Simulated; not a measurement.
**Electronic structure of random alloy of the diamond Si-Ge line, x = 0.5 (64 atoms)**

What does DFT give for random alloy of the diamond Si-Ge line, x = 0.5 (64 atoms) as built?

Method: Kohn-Sham DFT, PBE, PAW (set soft_2), plane waves.

## Step 1: Starting point

The cell holds 64 atoms: 32 Si and 32 Ge. Its edges and angles: a = 11.229 Å, b = 11.229 Å, c = 11.229 Å, α = 90.0°, β = 90.0°, γ = 90.0°. It derives from Si (diamond Si-Ge) and Ge, repeated 2×2×2. Diamond Si-Ge: 64 atoms, 32 of 64 Si sites given to Ge at random, cell and internal coordinates interpolated linearly between the end members (Vegard's rule); not relaxed, displaced by a Gaussian of 0.02 Å. Lattice constants are starting values near those of PBE.

Limits known from the start: The host structure and its lattice constant were typed by rule, without a check against the phase diagram. Sampling is at Γ alone, for a cell whose shortest periodic width is 11 Å.

## Step 2: Plane-wave single point

The electrons are solved once, with the atoms held.

The input, input.yaml:

```yaml
crystal:
  lattice:
    - [11.229, 0.0, 0.0]
    - [0.0, 11.229, 0.0]
    - [0.0, 0.0, 11.229]
  atoms:
    - { symbol: Si, position: [0.99926, 0.9999, 0.9962] }
    - { symbol: Si, position: [0.12792, 0.12181, 0.1235] }
    - { symbol: Ge, position: [0.0009, 0.24778, 0.24812] }
    - { symbol: Si, position: [0.12338, 0.37598, 0.37908] }
    - { symbol: Si, position: [0.25007, 0.99801, 0.25096] }
    - { symbol: Ge, position: [0.37394, 0.12497, 0.37709] }
    - { symbol: Si, position: [0.24867, 0.25002, 0.99844] }
    - { symbol: Si, position: [0.37472, 0.37546, 0.12324] }
    - { symbol: Si, position: [0.9994, 0.99958, 0.49886] }
    - { symbol: Ge, position: [0.12288, 0.12247, 0.62473] }
    - { symbol: Ge, position: [0.99952, 0.25397, 0.74566] }
    - { symbol: Ge, position: [0.1252, 0.37566, 0.87742] }
    - { symbol: Ge, position: [0.25089, 0.9985, 0.75] }
    - { symbol: Si, position: [0.37597, 0.12444, 0.87637] }
    - { symbol: Ge, position: [0.24667, 0.25308, 0.50261] }
    - { symbol: Ge, position: [0.3744, 0.37609, 0.62509] }
    - { symbol: Ge, position: [0.99852, 0.50016, 0.00178] }
    - { symbol: Si, position: [0.12432, 0.62433, 0.12487] }
    - { symbol: Ge, position: [0.00077, 0.75228, 0.24887] }
    - { symbol: Ge, position: [0.12591, 0.87538, 0.37169] }
    - { symbol: Si, position: [0.24925, 0.49976, 0.24993] }
    - { symbol: Ge, position: [0.37558, 0.62137, 0.37508] }
    - { symbol: Ge, position: [0.24879, 0.74744, 0.00093] }
    - { symbol: Ge, position: [0.37631, 0.87384, 0.1265] }
    - { symbol: Ge, position: [0.99932, 0.50012, 0.49804] }
    - { symbol: Si, position: [0.12782, 0.62026, 0.62484] }
    - { symbol: Ge, position: [0.00124, 0.74638, 0.74966] }
    - { symbol: Si, position: [0.12486, 0.87647, 0.87722] }
    - { symbol: Si, position: [0.24928, 0.49753, 0.75244] }
    - { symbol: Ge, position: [0.37717, 0.62418, 0.87562] }
    - { symbol: Si, position: [0.25068, 0.75101, 0.50036] }
    - { symbol: Ge, position: [0.37751, 0.8719, 0.62685] }
    - { symbol: Si, position: [0.50068, 0.99961, 0.00209] }
    - { symbol: Si, position: [0.62083, 0.12707, 0.12569] }
    - { symbol: Ge, position: [0.49798, 0.25077, 0.24946] }
    - { symbol: Ge, position: [0.6296, 0.37827, 0.37578] }
    - { symbol: Si, position: [0.74872, 0.99896, 0.24942] }
    - { symbol: Ge, position: [0.874, 0.12339, 0.37395] }
    - { symbol: Si, position: [0.74951, 0.24908, 0.99876] }
    - { symbol: Ge, position: [0.87335, 0.37954, 0.12238] }
    - { symbol: Si, position: [0.49818, 0.00077, 0.49942] }
    - { symbol: Si, position: [0.62575, 0.12642, 0.62725] }
    - { symbol: Ge, position: [0.50134, 0.24823, 0.75198] }
    - { symbol: Ge, position: [0.62186, 0.3748, 0.87411] }
    - { symbol: Si, position: [0.74811, 0.00105, 0.74967] }
    - { symbol: Si, position: [0.87682, 0.12236, 0.87651] }
    - { symbol: Si, position: [0.75089, 0.25023, 0.49747] }
    - { symbol: Si, position: [0.87455, 0.37225, 0.62129] }
    - { symbol: Si, position: [0.50584, 0.50173, 0.00319] }
    - { symbol: Ge, position: [0.62424, 0.62624, 0.12624] }
    - { symbol: Ge, position: [0.50107, 0.75001, 0.24959] }
    - { symbol: Ge, position: [0.62131, 0.87609, 0.37575] }
    - { symbol: Si, position: [0.75199, 0.49951, 0.2531] }
    - { symbol: Si, position: [0.8742, 0.62276, 0.37667] }
    - { symbol: Ge, position: [0.74917, 0.74777, 0.00022] }
    - { symbol: Si, position: [0.87635, 0.87543, 0.12589] }
    - { symbol: Si, position: [0.50732, 0.50146, 0.50273] }
    - { symbol: Si, position: [0.62146, 0.62565, 0.62638] }
    - { symbol: Si, position: [0.49935, 0.74844, 0.75071] }
    - { symbol: Ge, position: [0.62444, 0.87394, 0.87705] }
    - { symbol: Ge, position: [0.75238, 0.50054, 0.74919] }
    - { symbol: Ge, position: [0.87592, 0.62648, 0.87612] }
    - { symbol: Ge, position: [0.74741, 0.7494, 0.50064] }
    - { symbol: Si, position: [0.87611, 0.87671, 0.62635] }
kpoints:
  mp_grid: { grid: [1, 1, 1] }
hamiltonian:
  xc: pbe
scf:
  occupations: { method: gaussian, width: 0.05 }
output:
  forces: true
  stress: true
  populations: true
  dos:
    method: { smearing: { sigma: 0.15 } }
    de: 0.1
    projected: { site_lists: { Ge: [Ge], Si: [Si] } }
  eigenvalues: true
  write_density: true
  write_potential: true
  volumetric_format: npy
  elf: true
```

Command:

```
> dft run input.yaml --threads 4 --pin off --max-ram 8192MiB --backend cpu --events-out ev --progress --plain --runs-dir out
```

Numbers of over 12 decimals in the logs are rounded to 6 here.

The log of the run:

```text
Engine: dft, aarch64-unknown-linux-gnu
Pseudopotentials: kind: paw
Pseudopotential: Si, paw, valence charge 4, recommended cutoff 420 eV (normal), Si.paw
Pseudopotential: Ge, paw, valence charge 14, recommended cutoff 420 eV (normal), Ge.paw
[... 5 lines on functional and potentials left out ...]
Crystal: 64 atoms, lattice volume = 1415.870 Å³
Basis set: ecut = 420 eV, 27633 PW (Γ), exchange–correlation on 160×160×160 points (8 copies of the dense FFT grid, shifted against one another)
Bands: 352, of which v1, the nominal top of the filled ones, is band 288 counted from 1 (287 counted from 0)
Symmetry: 1 space group operations
Space group: P1 (ITA 1), of the structure as read, at distance tolerance 1.1e-4 Å
k-points: 1
[... 5 lines on functional and potentials left out ...]
Initial density: superposition of atomic densities (neutral atoms: chi_scale 0, normalization atom), corrected by the library's trained network
Initial wavefunctions: pseudopotential atomic-orbital guess
Functional: x = pbe(κ = 0.804, μ = 0.219515), c = pbe(β = 0.066725)
SCF iter   1: F=—  HF=-157775.777256 eV  |F-HF|=—  |Δ(HF+E_count)|=         —  Δρ=1.98e-3  dr2=6.36e-2  ethr=1.77e-3  ⟨swp⟩=6.0  Hψ=1256  notcnv=0  defer=26
preconditioner: auto → Resta (q_TF=auto, 2.349 Å⁻¹)  ε∞=5.0  [insulator: Δε(μ)=0.462 eV  Ē_g=7.941 eV  σ=0.050 eV  W_gap=1.00  n_scr=304 (ndim 8)  ℏωp=15.8 eV  f_vac=0.008  D(μ)=0.00/eV (n_scr^D=0)  ε∞_Penn≈5.0]
SCF iter   2: F=—  HF=-157775.755737 eV  |F-HF|=—  |Δ(HF+E_count)|=   2.15e-2  Δρ=1.08e-3  dr2=2.29e-2  ethr=1.10e-5  ⟨swp⟩=2.0  Hψ=692  notcnv=0  defer=32
SCF iter   3: F=—  HF=-157775.755127 eV  |F-HF|=—  |Δ(HF+E_count)|=   6.10e-4  Δρ=6.27e-4  dr2=6.03e-3  ethr=3.98e-6  ⟨swp⟩=2.0  Hψ=585  notcnv=0  defer=32
SCF iter   4: F=—  HF=-157775.752111 eV  |F-HF|=—  |Δ(HF+E_count)|=   3.02e-3  Δρ=2.05e-4  dr2=7.02e-4  ethr=1.05e-6  ⟨swp⟩=2.0  Hψ=585  notcnv=0  defer=32
SCF iter   5: F=—  HF=-157775.752227 eV  |F-HF|=—  |Δ(HF+E_count)|=   1.17e-4  Δρ=5.51e-5  dr2=4.65e-5  ethr=1.22e-7  ⟨swp⟩=2.0  Hψ=585  notcnv=0  defer=32
SCF iter   6: F=—  HF=-157775.752348 eV  |F-HF|=—  |Δ(HF+E_count)|=   1.21e-4  Δρ=1.59e-5  dr2=3.36e-6  ethr=8.07e-9  ⟨swp⟩=2.0  Hψ=581  notcnv=0  defer=32
SCF iter   7: F=—  HF=-157775.752352 eV  |F-HF|=—  |Δ(HF+E_count)|=   4.05e-6  Δρ=5.48e-6  dr2=4.70e-7  ethr=5.84e-10  ⟨swp⟩=2.0  Hψ=585  notcnv=0  defer=32
SCF iter   8: F=-157775.752353 eV  HF=-157775.752353 eV  |F-HF|=1.27e-8  |Δ(HF+E_count)|=   1.14e-7  Δρ=1.89e-6  dr2=4.32e-8  ethr=1.74e-11  ⟨swp⟩=20.0  Hψ=3318  notcnv=0
SCF 1 converged in 8 iterations: F = -157775.752353 eV  dr2 = 4.32e-8
  greatest PAW one-centre occupation: 0.998 electrons in one spin orbital (limit 2), on the Ge atom at site 50 (counted from 0), in its partial waves of l = 2
SCF converged after 8 iterations
Free energy (F): -157775.752353 eV
Harris-Foulkes:  -157775.752353 eV  (|F-HF|=1.27e-8)
Internal energy: -157775.752353 eV  (E = F + TS)
E sigma→0 (E₀):  -157775.752353 eV
Fermi energy:    7.349069 eV
--- Per-component energies (eV) ---
  E_band       = -5046.072524
  E_kinetic    = 4845.433277
  E_local      = -93663.391078  (includes V_loc(G=0)·N_el)
  E_nonlocal   = 14232.583788
  E_hartree    = 41612.867892
  E_xc         = -4168.898255
  E_vxc        = -3544.622965  (∫ρ·V_xc dr)
  E_paw        = -81069.624574  (= ΣΔE_a)
  E_vpaw       = -10141.850527  (= ΣTr[D̂ρ^β])
  E_aug_tail   = 0.010245  (compensation charges beyond the density's cutoff)
  E_ewald      = -39564.733647
  E_smearing   = -0.000000  (= −TS)
  E_closure    = -0.000000  (closes the sum)
  Σ components = -157775.752353   (vs F -157775.752353, Δ=0.00e0)
--- Forces (eV/Å), atoms counted from 1 ---
  atom   1  Si     0.21253058    -0.12407744     0.62291569
  atom   2  Si    -0.03915946    -0.07314972    -0.20572625
  atom   3  Ge     0.42066226     0.32556779    -0.01577608
  atom   4  Si     0.27236450     0.01971973    -1.01038208
  atom   5  Si     0.10826283     0.46199160    -0.41933862
  atom   6  Ge    -0.28979446    -0.19730952    -0.10223537
  atom   7  Si     0.55292717    -0.38592509     0.40389402
  atom   8  Si    -0.26180478     0.32039747    -0.18126271
  atom   9  Si    -0.21369614    -0.33233493     0.16697164
  atom  10  Ge    -0.06618067    -0.04845393    -0.17628730
  atom  11  Ge    -0.40413027    -0.55776883     0.59066152
  atom  12  Ge     0.14380071    -0.07327860    -0.24517194
  atom  13  Ge    -0.01504233     0.08084426     0.58209851
  atom  14  Si    -0.09135417    -0.10516959     0.38769981
[...]
atom  63  Ge     0.34625925    -0.03818608     0.33456913
  atom  64  Si    -0.16731011     0.11314020    -0.13958509
  max |Σ_I F_I| component: 1.03e-5 eV/Å
--- Stress (GPa, compression-positive) ---
       -0.057834      -0.122287      -0.008435
       -0.122287      -0.076324       0.022538
       -0.008435       0.022538      -0.069206
  P = ⅓ Tr σ = -0.0678 GPa (-0.678 kbar)
--- Band table (eV) ---
  k-point 0: bands = ["-17.5271", "-17.5097", "-17.5044", "-17.5005", [... 336 levels ...], "11.4643", "11.4692", "11.4782", "11.4923", "11.5117", "11.5147", "11.5253", "11.5483", "11.5725", "11.5763", "11.5931", "11.6160"]
--- Löwdin populations: 64 sites ---
  site symbol       q [e]
     0     Si      3.9669
     1     Si      3.9539
     2     Ge     14.0179
[...]
63     Si      3.9426
  spilling = 0.003047 (of n_electrons = 576.000000)
```

It took 18 s on 4 threads of Arm Neoverse V2, shared host; peak memory 1.7 GiB; 66 s of CPU time.

The column dr2 measures how far the density is from self-consistency, as an energy; F and HF (Harris–Foulkes) agree once it is small.

Read from the output:

| Quantity | Value |
| --- | --- |
| free energy | -157775.7524 eV |
| free energy per atom | -2465.2461 eV/atom |
| SCF cycles | 8 |
| pressure | -0.06779 GPa |
| r.m.s. force component | 0.3548 eV/Å |
| longest force | 1.061 eV/Å |
| Fermi energy | 7.349 eV |
| gap (highest filled to lowest empty level) | 0.4546 eV |
| spilling of the projection | 0.003047 |

Length of the force by element:

| element | coordination | atoms | mean length of the force (eV/Å) | spread | least | most |
| --- | --- | --- | --- | --- | --- | --- |
| Ge | all | 32 | 0.571 | 0.230 | 0.194 | 1.06 |
| Si | all | 32 | 0.579 | 0.203 | 0.222 | 1.05 |

Löwdin charges by element (they lack the spilled electrons, 0.027 e an atom on average):

| element | coordination | atoms | mean charge (e) | spread | least | most |
| --- | --- | --- | --- | --- | --- | --- |
| Ge | all | 32 | -0.0139 | 0.0195 | -0.0479 | 0.0332 |
| Si | all | 32 | 0.0688 | 0.0193 | 0.0331 | 0.0928 |

Charge against the make-up of the first shell:

| Ge neighbours of Ge | atoms | mean charge (e) |
| --- | --- | --- |
| 0 | 1 | -0.048 |
| 1 | 10 | -0.032 |
| 2 | 15 | -0.013 |
| 3 | 4 | 0.014 |
| 4 | 2 | 0.031 |

States in the cell by windows of 1 eV, zero at the Fermi level; the larger projections on atomic orbitals stand beside the total:

| from (eV) | to (eV) | total | Si p | Ge p | Si s | Ge s |
| --- | --- | --- | --- | --- | --- | --- |
| -14 | -13 | 0.0 | 0.0 | 0.0 | 0.0 | 0.0 |
| -13 | -12 | 2.0 | 0.0 | 0.0 | 0.8 | 1.2 |
| -12 | -11 | 12.6 | 1.5 | 1.6 | 3.2 | 6.2 |
| -11 | -10 | 30.2 | 3.8 | 4.1 | 9.7 | 12.4 |
| -10 | -9 | 1.4 | 0.2 | 0.2 | 0.7 | 0.3 |
| -9 | -8 | 34.7 | 6.1 | 6.3 | 11.0 | 11.1 |
| -8 | -7 | 9.2 | 2.9 | 2.9 | 2.3 | 1.1 |
| -7 | -6 | 18.9 | 4.7 | 4.6 | 4.6 | 4.8 |
| -6 | -5 | 5.1 | 1.3 | 1.4 | 2.0 | 0.4 |
| -5 | -4 | 33.3 | 13.3 | 13.2 | 3.5 | 3.0 |
| -4 | -3 | 37.8 | 18.5 | 17.9 | 0.7 | 0.5 |
| -3 | -2 | 23.8 | 12.3 | 11.3 | 0.0 | 0.0 |
| -2 | -1 | 41.1 | 19.9 | 20.9 | 0.0 | 0.0 |
| -1 | 0 | 6.0 | 2.6 | 3.2 | 0.0 | 0.0 |
| 0 | 1 | 32.2 | 9.5 | 7.8 | 5.9 | 6.4 |
| 1 | 2 | 19.6 | 7.0 | 5.2 | 2.8 | 2.8 |
| 2 | 3 | 25.1 | 7.5 | 7.8 | 2.9 | 2.3 |

Between -26 and -14 eV lie 320 more states.

The levels nearest the highest filled one (over half full), pooled over k-points and spins:

| level less the highest filled one (eV) | occupation |
| --- | --- |
| -1.25 | 2 |
| -1.24 | 2 |
| -1.19 | 2 |
| -0.0543 | 2 |
| -0.0223 | 2 |
| 0 | 2 |
| 0.455 | 0 |
| 0.568 | 0 |
| 0.610 | 0 |
| 0.645 | 0 |
| 0.702 | 0 |
| 0.734 | 0 |

Electrostatic potential energy in the ac plane at fractional y = 0.001, with atoms of Si and Ge within 0.2 Å of it. With pseudopotentials it is smooth inside the atoms' cores, unlike the true potential.

Ten even steps from '_' (-49 eV) to '@' (10 eV), each cell a mean:
```
__::**@@@@@@@@@@@@@@@@@@@@%%==..__::**@@@@@@@@@@@@@@@@@@@@%%==__
++**%%@@@@@@@@@@@@@@@@@@@@@@%%****##%%@@@@@@@@@@@@@@@@@@@@@@##++
@@@@@@@@@@@@@@@@@@@@@@@@@@@@@@@@@@@@@@@@@@@@@@@@@@@@@@@@@@@@@@@@
@@@@@@@@@@@@@@%%%%%%@@@@@@@@@@@@@@@@@@@@@@@@@@%%%%%%@@@@@@@@@@@@
@@@@@@@@@@%%**====++##@@@@@@@@@@@@@@@@@@@@%%**----++%%@@@@@@@@@@
@@@@@@@@@@##==::..--++%%@@@@@@@@@@@@@@@@@@##--____..**@@@@@@@@@@
@@@@@@@@@@%%++--::--**%%@@@@@@@@@@@@@@@@@@%%==____::**@@@@@@@@@@
@@@@@@@@@@@@##**++**%%@@@@@@@@@@@@@@@@@@@@@@%%**++##%%@@@@@@@@@@
@@@@@@@@@@@@@@@@@@@@@@@@@@@@@@@@@@@@@@@@@@@@@@@@@@@@@@@@@@@@@@@@
%%%%@@@@@@@@@@@@@@@@@@@@@@@@@@%%%%%%@@@@@@@@@@@@@@@@@@@@@@@@@@%%
--++%%@@@@@@@@@@@@@@@@@@@@%%**----++%%@@@@@@@@@@@@@@@@@@@@%%**==
__..**%%@@@@@@@@@@@@@@@@@@##--____..**%%@@@@@@@@@@@@@@@@@@##--__
__::**@@@@@@@@@@@@@@@@@@@@%%==____::**@@@@@@@@@@@@@@@@@@@@%%==__
++##%%@@@@@@@@@@@@@@@@@@@@@@##**++##%%@@@@@@@@@@@@@@@@@@@@@@%%**
@@@@@@@@@@@@@@@@@@@@@@@@@@@@@@@@@@@@@@@@@@@@@@@@@@@@@@@@@@@@@@@@
@@@@@@@@@@@@@@%%%%%%@@@@@@@@@@@@@@@@@@@@@@@@@@%%%%%%@@@@@@@@@@@@
@@@@@@@@@@%%**--::==##@@@@@@@@@@@@@@@@@@@@%%**----++%%@@@@@@@@@@
@@@@@@@@@@##--____..++%%@@@@@@@@@@@@@@@@@@##--____..**%%@@@@@@@@
@@@@@@@@@@%%==..__::**%%@@@@@@@@@@@@@@@@@@%%==____::**@@@@@@@@@@
@@@@@@@@@@@@%%****##%%@@@@@@@@@@@@@@@@@@@@@@%%**++##%%@@@@@@@@@@
@@@@@@@@@@@@@@@@@@@@@@@@@@@@@@@@@@@@@@@@@@@@@@@@@@@@@@@@@@@@@@@@
%%@@@@@@@@@@@@@@@@@@@@@@@@@@@@%%%%%%@@@@@@@@@@@@@@@@@@@@@@@@@@%%
--++%%@@@@@@@@@@@@@@@@@@@@%%**--::==##@@@@@@@@@@@@@@@@@@@@%%##==
__..**%%@@@@@@@@@@@@@@@@@@%%--______++%%@@@@@@@@@@@@@@@@@@##--__
```
Columns run along a (11.2 Å; values clipped at the 3rd and 97th percentile), rows up along c (11.2 Å). Atoms in or near the plane, at fractional coordinates: Si at (0.00, 0.00), Si at (0.25, 0.25), Si at (0.00, 0.50), Ge at (0.25, 0.75), Si at (0.50, 0.00), Si at (0.75, 0.25), Si at (0.50, 0.50), Si at (0.75, 0.75).

(Part 1 of 2 ends here.)

[Logs are printed without paths, hosts, clocks, repeated set-up lines and the standing remarks that a program may print on its own settings, such as how far it seeks lower states.]

[Hosts, paths, dates, database ids (printed as entryN), source tags and the programs' standing remarks are cut or masked in the printed files.]
